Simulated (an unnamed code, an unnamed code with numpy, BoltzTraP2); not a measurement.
# Strain and the band edges of TiO2 (invented, CdI2 type), part 2 of 2

Wanted: volume and shear deformation potentials of TiO2 (invented, CdI2 type), with elastic constants from the same runs. The cell was relaxed beforehand at this level; its volume lies 2.1 % under that of the starting entry.

unnamed code; DFT PBE+D4, scalar-relativistic, plane waves, PAW.

So far. Step 5 (Strained cell: uniform, -0.5 %): The pressure is 1.64 GPa.

### 8. Strained cell: along z, +0.5 % (continued)

From the run's Fermi level; bands 1 to 12 are filled. Levels at the listed points:

```tsv
k1	k2	k3	band 10 (eV)	band 11 (eV)	band 12 (eV)	band 13 (eV)	band 14 (eV)	band 15 (eV)
0	0	0.5	-2.726	-1.673	-1.673	1.274	1.274	3.04
0.3333	0.3333	0	-3.031	-3.031	-2.399	1.422	2.587	2.587
0.5	0.5	0	-3.31	-2.727	-2.446	1.517	2.341	2.414
0	0.5	0	-3.31	-2.727	-2.446	1.517	2.341	2.414
0.5	0	0	-3.31	-2.727	-2.446	1.517	2.341	2.414
-0.2195	0.1098	0	-2.982	-2.387	-1.274	1.791	1.793	2.809
-0.1098	-0.1098	0	-2.982	-2.387	-1.274	1.791	1.793	2.809
-0.1098	0.2195	0	-2.982	-2.387	-1.274	1.791	1.793	2.809
```

### 9. Strained cell: along z, -0.5 %

The same strain reversed: the difference of the two runs gives the linear term.

The cell differs from the one that the last finished run ended in (c 4.657 → 4.611 Å).

Contents of input.yaml:

```yaml
crystal:
  lattice:
    - [2.9770532342, 0.0, 0.0]
    - [-1.4885266171, 2.5782037292, 0.0]
    - [0.0, 0.0, 4.6107234343]
  atoms:
    - { symbol: Ti, position: [0.0, 0.0, 0.0] }
    - { symbol: O, position: [0.3333333333, 0.6666666667, 0.2078223908] }
    - { symbol: O, position: [0.6666666667, 0.3333333333, 0.7921776092] }
kpoints:
  mp_grid: { grid: [9, 9, 4] }
hamiltonian:
  xc: pbe
  dispersion: d4
scf:
  occupations: { method: gaussian, width: 0.01 }
  n_extra_bands: 7
output:
  forces: true
  stress: true
  eigenvalues: true
  eigenstates:
    kpoints:
      - [0.0, 0.0, 0.5]
      - [0.333333333, 0.333333333, 0.0]
      - [0.5, 0.5, 0.0]
      - [0.0, 0.5, 0.0]
      - [0.5, 0.0, 0.0]
      - [-0.219520056, 0.109760028, 0.0]
      - [-0.109760028, -0.109760028, 0.0]
      - [-0.109760028, 0.219520056, 0.0]
  write_potential: true
  volumetric_format: npy
relax:
  adjacent_minimum: "off"
  f_tol: 0.002
  max_steps: 30
```

Launch:

```bash
$ dft run input.yaml --threads 2 --pin off --max-ram 5120MiB --backend cpu --events-out ev --progress --plain --runs-dir out
```

Numbers of over 12 decimals in the logs are rounded to 6 here.

The log of the run:

```text
[...]
Crystal: 3 atoms, lattice volume = 35.389 Å³
Basis set: ecut = 420 eV, 687 PW (Γ), exchange–correlation on 40×40×64 points (8 copies of the dense FFT grid, shifted against one another)
Bands: 19, of which v1, the nominal top of the filled ones, is band 12 counted from 1 (11 counted from 0)
Symmetry: 12 space group operations
[...]
k-point 42: bands = [... 8 lower, 3.8069, 5.1297, 5.1297, 5.2187, 9.5070, 10.5002, 10.5002, 12.9590, ... 3 higher]
--- Relaxed structure (3 steps of the walk, 3 accepted, 0 SCFs on fresh bases) ---
  F+E_penalty+E_count = -3638.80334280 eV   max|allowed force component| = 8.582e-5 eV/Å
  atoms:
    - { symbol: Ti, position: [0, 0, 0.0] }
    - { symbol: O, position: [0.333333, 0.666667, 0.208795] }
    - { symbol: O, position: [0.666667, 0.333333, 0.791205] }
[key lines of the parts left out:]
SCF converged after 5 iterations
Free energy (F): -3638.803343 eV
Fermi energy:    7.942520 eV
P = ⅓ Tr σ = 0.0831 GPa (0.831 kbar)
```

Run time: 2 s. Hardware: 2 threads of Intel Xeon 6975P-C (Granite Rapids), shared host; peak memory 0.39 GiB; 3.6 s of CPU time.

From the run's Fermi level; bands 1 to 12 are filled. Levels at the listed points:

```tsv
k1	k2	k3	band 10 (eV)	band 11 (eV)	band 12 (eV)	band 13 (eV)	band 14 (eV)	band 15 (eV)
0	0	0.5	-2.763	-1.684	-1.684	1.267	1.267	3.036
0.3333	0.3333	0	-3.047	-3.047	-2.393	1.409	2.583	2.583
0.5	0.5	0	-3.327	-2.742	-2.476	1.509	2.336	2.408
0	0.5	0	-3.327	-2.742	-2.476	1.509	2.336	2.408
0.5	0	0	-3.327	-2.742	-2.476	1.509	2.336	2.408
-0.2195	0.1098	0	-2.993	-2.391	-1.267	1.787	1.788	2.803
-0.1098	-0.1098	0	-2.993	-2.391	-1.267	1.787	1.788	2.803
-0.1098	0.2195	0	-2.993	-2.391	-1.267	1.787	1.788	2.803
```

### 10. Deformation potentials

Levels of different cells share no zero. Differences between bands need none; single edges are taken against the potential at the nuclei and a deep semicore band.

This step: DFT PBE+D4, scalar-relativistic, plane waves, PAW (unnamed code with numpy post-processing).

Numbers from this step:

```yaml
conduction_volume_potential: 0.573 eV, from the deepest semicore band
valence_volume_potential: 2.389 eV, from the deepest semicore band
longitudinal_constants: 361.6, 361.6, 33.1 GPa, along x, y and z of the run's Cartesian frame, ions relaxed
modulus_for_uniform_scaling_voigt: 106.2 GPa
bulk_modulus: 30.3 GPa
volume_deformation_potential_of_the_gap: -1.816 eV, dE_gap/dlnV
pressure_coefficient_of_the_gap: -28.2 meV/GPa
```

Central differences at +-0.005; hydro per unit volume strain; mean over a degenerate set; potential at the nuclei: smooth potential under a Gaussian of 0.2 Å, mean over atoms; neither reference gives absolute potentials. Deformation, by row:

```tsv
strain	band	point	kx (Å⁻¹)	ky (Å⁻¹)	kz (Å⁻¹)	dE/d(strain), from the electrostatic potential at the nuclei (eV)	the same from the deepest semicore band (eV)	lowest branch less the mean (eV)	highest branch less the mean (eV)
hydro	conduction	A	0	0	-0.678	-0.878	0.573	0	0
hydro	conduction	K	-1.407	0	0	-2.467	-1.015	-	-
hydro	conduction	M	-1.055	0.609	0	0.484	1.935	-	-
hydro	valence	Γ-K 0.33	-0.463	0	0	0.938	2.389	-	-
xx	conduction	A	0	0	-0.678	-1.375	0.773	-2.143	2.143
xx	conduction	K	-1.407	0	0	-4.093	-1.946	-	-
xx	conduction	M	-1.055	0.609	0	1.274	3.421	-	-
xx	conduction	M	0	-1.219	0	-0.66	1.487	-	-
xx	valence	Γ-K 0.33	-0.463	0	0	1.976	4.124	-	-
xx	valence	Γ-K 0.33	-0.232	-0.401	0	2.023	4.17	-	-
zz	conduction	A	0	0	-0.678	0.113	0.172	0	0
zz	conduction	K	-1.407	0	0	0.782	0.842	-	-
zz	conduction	M	-1.055	0.609	0	0.191	0.251	-	-
zz	valence	Γ-K 0.33	-0.463	0	0	-1.261	-1.201	-	-
```

One per cent more volume, by uniform scaling, moves the gap of 2.54 eV by -18 meV.

### 11. Outcome

```yaml
conduction_volume_potential: 0.573 eV, from the deepest semicore band
valence_volume_potential: 2.389 eV, from the deepest semicore band
longitudinal_constants: 361.6, 361.6, 33.1 GPa, along x, y and z of the run's Cartesian frame, ions relaxed
modulus_for_uniform_scaling_voigt: 106.2 GPa
bulk_modulus: 30.3 GPa
volume_deformation_potential_of_the_gap: -1.816 eV, dE_gap/dlnV
pressure_coefficient_of_the_gap: -28.2 meV/GPa
```

In words: The gap changes by -1.82 eV per unit of uniform volume strain, and by -28 meV per GPa of hydrostatic pressure. Uniform shrinking of the cell opens the gap. Pressure strains the axes unevenly, the soft one most, so the pressure coefficient follows from the strain along each axis and is not the volume potential over the bulk modulus. Differences between bands need no reference. Shifts of a single edge depend on the reference, and neither one used here is absolute. The structure was built on a prototype and is not known to exist; its stability against other structures was not tested. Heavy hole masses rest on level differences of a few meV, which the changing plane-wave count disturbs at this cutoff; they can be off by a quarter. Below cubic symmetry pressure strains the axes unequally, so the pressure coefficient is built from the potentials along the axes and differs from −a/B.

[Launcher and loader lines and one remark on files are left out of these logs.]

[Logs are printed without paths, hosts, clocks, repeated set-up lines and the standing remarks that a program may print on its own settings, such as how far it seeks lower states.]

[Hosts, paths, dates, database ids (printed as entryN), source tags and the programs' standing remarks are cut or masked in the printed files.]
